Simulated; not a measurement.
# Simulated XPS, UPS and emission spectra of Ca2Al9Ir3, part 2 of 4

Wanted: projected DOS of Ca2Al9Ir3, weighted into photoemission and X-ray emission spectra, at several levels of theory. Spin–orbit coupling is left out of the bands throughout.

DFT, PBEsol, plane-wave PAW, default files, scalar-relativistic (the session's first sound run).

So far: The structure; Self-consistent run, DOS and bands.

## Step 2: Self-consistent run, DOS and bands (continued)

ELF in the ac plane at fractional y = 0.000, with atoms of Ir and Ca and Al within 0.2 Å of it. It is the smooth field of the valence electrons, not physical close to the nuclei.

Ten even steps from '_' (0.05) to '@' (0.85), each cell a mean:
```
**##====**==______==**++++----==**==--**##
**++--++##::__..__--++==--::..::====--==**
----==**##==______====::________..--==----
**##########++++++++--__..==++==....--++++
################**==....**@@@@@@**__..==**
++====******####**--__::@@@@@@@@%%..__--++
**++++****######**--__::%%@@@@@@##....==**
################**++..__==%%%%##--__::++**
==++**####++::::--====..__..::..__::======
==--==++##--______--++--::..__..::==----==
##**====##--______--**++==--::==++==--++##
==##++==**++..__::++****==::..==**++==****
**##++--++++--::==++****::____..**++==**##
**++----==--::::::==++++..__..__++**====++
------==::________..--++::____..**##++==--
**++==::__::++++--__..==++++++**########**
##**--__::%%@@@@@@==__::++################
++++::__==@@@@@@@@##__..==**####****++====
**++::__==@@@@@@@@**__..++**####******++**
##**==....++%%%%**..__--**################
======--..__....____::====::::==####**++++
==----==--::____..::==++..______**##==--==
##**==--++==------++++++..______****--++##
==##++==****::..--++****==____::**++==****
```
Columns run along a (7.5 Å), rows up along c (9.6 Å). Atoms in or near the plane, at fractional coordinates: Ir at (0.00, 0.50), Ir at (0.00, 0.00), Ca at (0.33, 0.25), Ca at (0.67, 0.75), Al at (0.34, 0.57), Al at (0.66, 0.07), Al at (0.66, 0.43), Al at (0.34, 0.93).

Electrostatic potential energy in the ac plane at fractional y = 0.000, with atoms of Ir and Ca and Al within 0.2 Å of it. With pseudopotentials it is smooth inside the atoms' cores, unlike the true potential.

Values in eV, 13 rows by 16 columns, each cell a mean:
```
-43 -23   4   3  -4   3  -3   1  10   9   5   6  10  10  -9 -38
  4   8  11   6  -3  -2  -4   4  10   9   5   6  10  12  11   7
  5   3   7  11  10   9  10  11   7  -9 -34 -34  -9   8  12  10
  3   0   6  11  12  11  12  11   7 -14 -43 -43 -15   7  11  10
  8   9  11   8  -1  -3  -2   6  10   7   1   1   7  12  13  10
-33 -14   7   2  -4   5  -3   0  11  10   8   9  11  11  -2 -27
-53 -36   2   8   1  -2   0   7   8  -1  -3  -3   2   7 -19 -50
-18  -3  11  12  10   9  10  11   6  -5   2   0  -3   9   4 -13
 10  12  12   7  -4 -12  -2   8  10   5   0   1   7  10   9   8
  6  11  10  -4 -39 -52 -34  -1  10  12  13  13  12   8   1  -1
 10  12  11   4 -14 -24 -11   5  10   8   5   6   9  10   7   6
 -5   5  12  12  10   8  10  11   7  -4  -1  -2  -1   9   8  -2
-51 -32   3  10   4   0   3   9   7  -3  -1  -3  -1   7 -16 -47
```
Columns run along a (7.5 Å; values clipped at the 3rd and 97th percentile), rows up along c (9.6 Å). Atoms in or near the plane, at fractional coordinates: Ir at (0.00, 0.50), Ir at (0.00, 0.00), Ca at (0.33, 0.25), Ca at (0.67, 0.75), Al at (0.34, 0.57), Al at (0.66, 0.07), Al at (0.66, 0.43), Al at (0.34, 0.93).

Recipe: projected DOS times atomic cross section and asymmetry factor (linear light, 0° from the polarisation), occupied states only, Fermi edge at 20 K, a Lorentzian width of 0.05 eV growing by 0.03 eV per eV of binding energy, and a resolution of 0.1 eV. Curves are cut 10 eV under the photon energy, above any shell that the free atom's threshold puts out of reach, or at the lower edge of the window: 11.2 eV at 21.2 eV, 22.8 eV at 150 eV, 22.8 eV at 1253.6 eV, 22.8 eV at 1486.7 eV and 22.8 eV at 5950 eV. A star in tables and legends marks shells that hold the states left over by the projection (1.9 % of the filled ones), a stand-in for orbitals that the files don't project on. Matrix elements of the solid and inelastic losses aren't modelled, nor non-dipole terms, which matter above 3 keV.

How the area divides among the shells (%):

```csv
shell,21.2 eV,150 eV,1253.6 eV,1486.7 eV,5950 eV
Al 3s,3.5,9.0,5.6,5.3,4.9
Al 3p,1.0,12.5,1.2,1.0,0.2
Ca 3p,0.0,58.7,21.8,18.4,5.6
Ir 6s,0.2,0.4,1.0,1.0,3.1
Ir 5d,92.3,17.8,70.0,74.0,85.6
Ca 3d*,2.3,1.2,0.0,0.0,0.0
```

At the Fermi level the DOS is 9.31 states/eV a cell, and on the broadened curves Al 3p holds 60 % of the total there.

## Step 3: With r²SCAN

This step: DFT, r2SCAN, plane-wave PAW, default files, scalar-relativistic.

The run is repeated with r²SCAN on the same cell, to see how much the levels hang on the functional.

input.yaml reads:

```yaml
crystal:
  lattice:
    - [6.4775, -3.7917, 0.0]
    - [6.4775, 3.7917, 0.0]
    - [0.0, 0.0, 9.6175]
  atoms:
    - { symbol: Ir, position: [0.0, 0.0, 0.5] }
    - { symbol: Ir, position: [0.0, 0.0, 0.0] }
    - { symbol: Ir, position: [0.32879, 0.32879, 0.5] }
    - { symbol: Ir, position: [0.67121, 0.67121, 0.0] }
    - { symbol: Ir, position: [0.67121, 0.67121, 0.5] }
    - { symbol: Ir, position: [0.32879, 0.32879, 0.0] }
    - { symbol: Ca, position: [0.32819, 0.99419, 0.25] }
    - { symbol: Ca, position: [0.67181, 0.00581, 0.75] }
    - { symbol: Ca, position: [0.99419, 0.32819, 0.75] }
    - { symbol: Ca, position: [0.00581, 0.67181, 0.25] }
    - { symbol: Al, position: [0.1295, 0.8705, 0.75] }
    - { symbol: Al, position: [0.8705, 0.1295, 0.25] }
    - { symbol: Al, position: [0.6648, 0.3352, 0.9547] }
    - { symbol: Al, position: [0.3352, 0.6648, 0.4547] }
    - { symbol: Al, position: [0.3352, 0.6648, 0.0453] }
    - { symbol: Al, position: [0.6648, 0.3352, 0.5453] }
    - { symbol: Al, position: [0.4529, 0.3347, 0.25] }
    - { symbol: Al, position: [0.5471, 0.6653, 0.75] }
    - { symbol: Al, position: [0.3347, 0.4529, 0.75] }
    - { symbol: Al, position: [0.6653, 0.5471, 0.25] }
    - { symbol: Al, position: [0.33502, 0.99902, 0.5696] }
    - { symbol: Al, position: [0.66498, 0.00098, 0.0696] }
    - { symbol: Al, position: [0.99902, 0.33502, 0.4304] }
    - { symbol: Al, position: [0.00098, 0.66498, 0.9304] }
    - { symbol: Al, position: [0.66498, 0.00098, 0.4304] }
    - { symbol: Al, position: [0.33502, 0.99902, 0.9304] }
    - { symbol: Al, position: [0.00098, 0.66498, 0.5696] }
    - { symbol: Al, position: [0.99902, 0.33502, 0.0696] }
kpoints:
  mp_grid: { grid: [6, 6, 4] }
  band_path:
    path:
      - [[0.0, 0.0, 0.0], [0.5, 0.5, 0.0], [0.335663, 0.664337, 0.0]]
      - [[-0.335663, 0.335663, 0.0], [0.0, 0.0, 0.0], [0.0, 0.0, 0.5], [-0.335663, 0.335663, 0.5]]
      - [[0.335663, 0.664337, 0.5], [0.5, 0.5, 0.5], [0.5, 0.5, 0.0]]
      - [[0.0, 0.0, 0.0], [0.0, 0.5, 0.0], [0.0, 0.5, 0.5]]
    npoints: 6
scf:
  occupations: { method: fermi_dirac, width: 0.05 }
  n_extra_bands: 40
hamiltonian:
  xc: r2scan
  pseudopotentials: { kind: paw }
output:
  forces: true
  stress: true
  dos:
    projected:
      site_lists:
        Ir1: [0, 1]
        Ir3: [2, 3, 4, 5]
        Ca7: [6, 7, 8, 9]
        Al11: [10, 11]
        Al13: [12, 13, 14, 15]
        Al17: [16, 17, 18, 19]
        Al21: [20, 21, 22, 23, 24, 25, 26, 27]
    de: 0.05
    e_range: [-28, 12]
    nscf_kmesh: { grid: [8, 8, 6] }
  fatbands: true
```

The run is started by

```sh
$ dft run input.yaml --threads 4 --pin off --max-ram 8192MiB --backend cpu --events-out ev --progress --plain --runs-dir out
```

Numbers of over 12 decimals in the logs are rounded to 6 here.

Log:

```text
[...]
Crystal: 28 atoms, lattice volume = 472.426 Å³
Basis set: ecut = 500 eV, 12017 PW (Γ), exchange–correlation on 240×240×288 points (64 copies of the dense FFT grid, shifted against one another)
Bands: 138, of which v1, the nominal top of the filled ones, is band 98 counted from 1 (97 counted from 0)
Symmetry: 8 space group operations
[...]
k-points: 39 of 144
[...]
SCF iter   1: F=—  HF=-88728.711612 eV  |F-HF|=—  |Δ(HF+E_count)|=         —  Δρ=1.15e-2  dr2=1.26e0  dr2_τ=5.07e-1  ethr=1.77e-3  ⟨swp⟩=5.6  Hψ=22130  notcnv=0  defer=923
[...]
SCF iter   9: F=-88728.989826 eV  HF=-88728.989826 eV  |F-HF|=2.08e-8  |Δ(HF+E_count)|=   2.62e-7  Δρ=2.23e-6  dr2=4.18e-8  dr2_τ=1.40e-9  ethr=5.10e-11  ⟨swp⟩=14.9  Hψ=32125  notcnv=0
SCF 1 converged in 9 iterations: F = -88728.989826 eV  dr2 = 4.18e-8
[...]
NSCF: frozen V_eff on 58 k-points
[...]
SCF converged after 9 iterations
Free energy (F): -88728.989826 eV
[...]
Internal energy: -88728.916905 eV  (E = F + TS)
E sigma→0 (E₀):  -88728.953365 eV
Entropy (-TS):   -0.072921 eV (-2.604 meV/atom)
Fermi energy:    10.966925 eV
[...]
--- Forces (eV/Å), atoms counted from 1 ---
  atom   1  Ir     0.00000000     0.00000000     0.00000000
  atom   2  Ir     0.00000000     0.00000000     0.00000000
  atom   3  Ir    -0.05006308     0.00000000     0.00000000
  atom   4  Ir     0.05006308    -0.00000000     0.00000000
  atom   5  Ir     0.05006308    -0.00000000     0.00000000
  atom   6  Ir    -0.05006308     0.00000000     0.00000000
  atom   7  Ca    -0.02041602    -0.01953104     0.00000000
  atom   8  Ca     0.02041602     0.01953104     0.00000000
  atom   9  Ca    -0.02041602     0.01953104     0.00000000
  atom  10  Ca     0.02041602    -0.01953104     0.00000000
  atom  11  Al     0.00000000    -0.08765238     0.00000000
  atom  12  Al    -0.00000000     0.08765238     0.00000000
  atom  13  Al    -0.00000000    -0.07334010     0.00982403
  atom  14  Al    -0.00000000     0.07334010     0.00982403
  atom  15  Al     0.00000000     0.07334010    -0.00982403
  atom  16  Al     0.00000000    -0.07334010    -0.00982403
  atom  17  Al     0.10424641    -0.01896369     0.00000000
  atom  18  Al    -0.10424641     0.01896369     0.00000000
  atom  19  Al     0.10424641     0.01896369     0.00000000
  atom  20  Al    -0.10424641    -0.01896369     0.00000000
  atom  21  Al    -0.08851980    -0.05358232     0.01078136
  atom  22  Al     0.08851980     0.05358232     0.01078136
  atom  23  Al    -0.08851980     0.05358232    -0.01078136
  atom  24  Al     0.08851980    -0.05358232    -0.01078136
  atom  25  Al     0.08851980     0.05358232    -0.01078136
  atom  26  Al    -0.08851980    -0.05358232    -0.01078136
  atom  27  Al     0.08851980    -0.05358232     0.01078136
  atom  28  Al    -0.08851980     0.05358232     0.01078136
  max |Σ_I F_I| component: 4.16e-17 eV/Å
--- Stress (GPa, compression-positive) ---
       -0.299464      -0.000000      -0.000000
       -0.000000      -0.264053      -0.000000
       -0.000000      -0.000000      -0.087099
  P = ⅓ Tr σ = -0.2169 GPa (-2.169 kbar)
--- Band table (eV; the first three rows and the last of 39) ---
  k-point 0: bands = [... 94 lower, 10.6744, 10.8652, 11.2271, 11.3209, 11.5047, 12.6723, 12.8541, 12.9285, ... 36 higher]
  k-point 1: bands = [... 94 lower, 10.4948, 10.5628, 11.4014, 11.4862, 11.5494, 12.3919, 12.4809, 12.4882, ... 36 higher]
  k-point 2: bands = [... 94 lower, 10.2813, 10.2813, 11.8088, 11.8088, 11.9150, 11.9150, 12.1196, 12.1196, ... 36 higher]
  k-point 38: bands = [... 94 lower, 10.3528, 10.3528, 10.9195, 10.9195, 11.1365, 11.1365, 11.3012, 11.3012, ... 36 higher]
```

It took 2.4 min on 4 threads of INTEL XEON PLATINUM 8581C at 2.30GHz (Emerald Rapids), shared host; peak memory 4.7 GiB; 9.5 min of CPU time.

Numbers from this step:

```
free energy                                    : -88728.9898 eV
energy at zero smearing                        : -88728.9534 eV
smearing term TS                               : 0.07292 eV
Fermi energy                                   : 10.97 eV
pressure                                       : -0.2169 GPa
share of occupied states in no projected shell : 0.0195 of the occupied states in the window
DOS at the Fermi level                         : 8.702 states/eV/cell
```

Electronic bands along the path, in eV, zero at the Fermi level; # counts the bands kept:

```csv
point,#55,#56,#57,#58,#59,#60,#61,#62
Γ,-0.29,-0.10,0.26,0.35,0.54,1.71,1.89,1.96
halfway,-0.47,-0.18,-0.17,0.22,0.41,0.43,1.00,1.11
Y,-0.75,-0.71,-0.57,-0.36,-0.26,0.13,0.43,0.73
halfway,-0.76,-0.68,-0.58,-0.37,-0.31,-0.04,0.16,0.43
F0,-0.72,-0.53,-0.49,-0.45,-0.41,-0.36,-0.24,0.15
jump to Δ0,-0.72,-0.53,-0.49,-0.45,-0.41,-0.36,-0.24,0.15
halfway,-0.63,-0.47,0.04,0.08,0.14,0.42,0.96,0.97
Γ,-0.29,-0.10,0.26,0.35,0.54,1.71,1.89,1.96
halfway,-0.47,-0.40,0.43,0.52,0.58,1.43,1.51,1.52
Z,-0.69,-0.69,0.84,0.84,0.95,0.95,1.15,1.15
halfway,-0.55,-0.55,-0.15,-0.15,0.46,0.46,0.84,0.84
B0,-0.66,-0.66,-0.41,-0.41,-0.33,-0.33,0.10,0.10
jump to G0,-0.66,-0.66,-0.41,-0.41,-0.33,-0.33,0.10,0.10
halfway,-0.60,-0.60,-0.24,-0.24,-0.04,-0.04,0.23,0.23
T,-0.61,-0.61,-0.05,-0.05,0.17,0.17,0.34,0.34
halfway,-0.79,-0.50,-0.33,-0.15,-0.04,-0.01,0.41,0.60
Y,-0.75,-0.71,-0.57,-0.36,-0.26,0.13,0.43,0.73
jump to Γ,-0.29,-0.10,0.26,0.35,0.54,1.71,1.89,1.96
halfway,-0.64,-0.42,0.08,0.31,0.45,0.47,1.05,1.13
S,-0.95,-0.74,-0.68,-0.35,-0.26,0.02,0.57,0.87
halfway,-0.78,-0.54,-0.39,-0.24,-0.03,0.01,0.54,0.71
R,-0.66,-0.66,-0.02,-0.02,0.21,0.21,0.41,0.41
```

Of the projections kept (Ir s, Ir d, Ca s, Al s, Al p, not projected), the largest for each band there; the rest of the weight can lie on other orbitals:

```
point        #55        #56        #57        #58        #59        #60        #61        #62
    Γ  Al p 0.81  Al p 0.76  Al p 0.58  Al p 0.67  Al p 0.70  Al s 0.44  Al p 0.56  Al p 0.62
    Y  Al p 0.66  Al p 0.40  Al p 0.64  Al p 0.45  Al p 0.65  Al p 0.58  Al p 0.48  Al p 0.56
   F0  Al p 0.62  Al p 0.72  Al p 0.66  Al p 0.68  Al p 0.68  Al p 0.55  Al p 0.39  Al p 0.29
   Δ0  Al p 0.62  Al p 0.72  Al p 0.66  Al p 0.68  Al p 0.68  Al p 0.55  Al p 0.39  Al p 0.29
    Γ  Al p 0.81  Al p 0.76  Al p 0.58  Al p 0.67  Al p 0.70  Al s 0.44  Al p 0.56  Al p 0.62
    Z  Al p 0.51  Al p 0.51  Al p 0.62  Al p 0.62  Al p 0.68  Al p 0.68  Al p 0.56  Al p 0.56
```

The DOS has structure finer than the step of the table below, so its rows give means over 1 eV, whole bins alone (the curve runs from -23.8 to 5.58 eV). Peaks (eV: height): total -22.3: 240, -2.9: 33.0; Ir 5d -4.8: 8.44, -3.3: 18.8, -2.9: 25.1, -2.6: 23.7; Al 3p -3.7: 8.08, -0.8: 9.70, 2.4: 9.61, 2.7: 10.3; Al 3s -6.2: 3.41, -5.0: 4.66, 2.7: 3.92, 3.5: 3.50; Ir 6s 3.5: 1.55, 4.2: 1.37, 4.4: 1.39, 5.0: 1.28.

* holds the states left over by the projection beside any projected weight of its own, shared among the starred shells. DOS against E, zero at the Fermi level; means over each step; 7 of 10 lines; values in states/eV/cell:

```csv
E (eV),total,Ir 5d,Al 3p,Al 3s,Ir 6s,Ir 6p*,Ca 3d*
-23,0,0,0,0,0,0,0
-22,24.0,0.0115,0.391,0.0551,0.00817,0.00136,0
-21,0,0,0,0,0,0,0
-20,0,0,0,0,0,0,0
-19,0,0,0,0,0,0,0
-18,0,0,0,0,0,0,0
-17,0,0,0,0,0,0,0
-16,0,0,0,0,0,0,0
-15,0,0,0,0,0,0,0
-14,0,0,0,0,0,0,0
-13,0,0,0,0,0,0,0
-12,0,0,0,0,0,0,0
-11,0.0701,5.9e-4,0.00650,0.0361,0.0156,1.0e-4,4.1e-5
-10,2.71,0.0323,0.758,1.26,0.460,0.00889,0.00241
-9,3.20,0.0732,1.31,1.19,0.467,0.0169,0.00438
-8,4.63,0.222,2.13,1.52,0.588,0.0303,0.00846
-7,6.10,0.605,2.76,2.12,0.387,0.0573,0.0163
-6,8.04,1.66,3.07,2.77,0.274,0.0927,0.0301
-5,13.3,5.23,4.37,2.98,0.291,0.125,0.0519
-4,18.5,10.2,6.11,1.21,0.475,0.143,0.0709
-3,26.0,19.0,4.79,0.900,0.565,0.317,0.189
-2,13.8,7.45,4.57,0.910,0.301,0.322,0.177
-1,14.8,4.13,8.31,1.16,0.161,0.600,0.347
0,9.34,1.77,5.60,0.680,0.0808,0.700,0.437
1,3.41,0.453,1.83,0.333,0.0250,0.446,0.289
2,8.15,1.38,3.33,1.18,0.157,1.17,0.778
3,17.3,2.13,6.96,3.12,0.539,2.50,1.66
4,16.2,1.41,4.78,2.54,1.10,3.55,2.36
5,17.5,0.849,4.72,2.35,0.908,4.85,3.23
```

Side by side:

| quantity | this run | base run | difference |
| --- | --- | --- | --- |
| DOS at the Fermi level (states/eV/cell) | 8.7016 | 9.3115 | -0.610 |

(Part 2 of 4 ends here.)

[Logs are printed without paths, hosts, clocks, repeated set-up lines and the standing remarks that a program may print on its own settings, such as how far it seeks lower states.]

[Hosts, paths, dates, database ids (printed as entryN), source tags and the programs' standing remarks are cut or masked in the printed files.]

[Maps of the electrostatic potential energy from the program leave out the sawtooth potential of an applied field or a dipole correction, so their vacuum need not be flat; work functions include it.]

[Peak lists hold at most the 14 tallest peaks of each spectrum; further lines can be left out.]
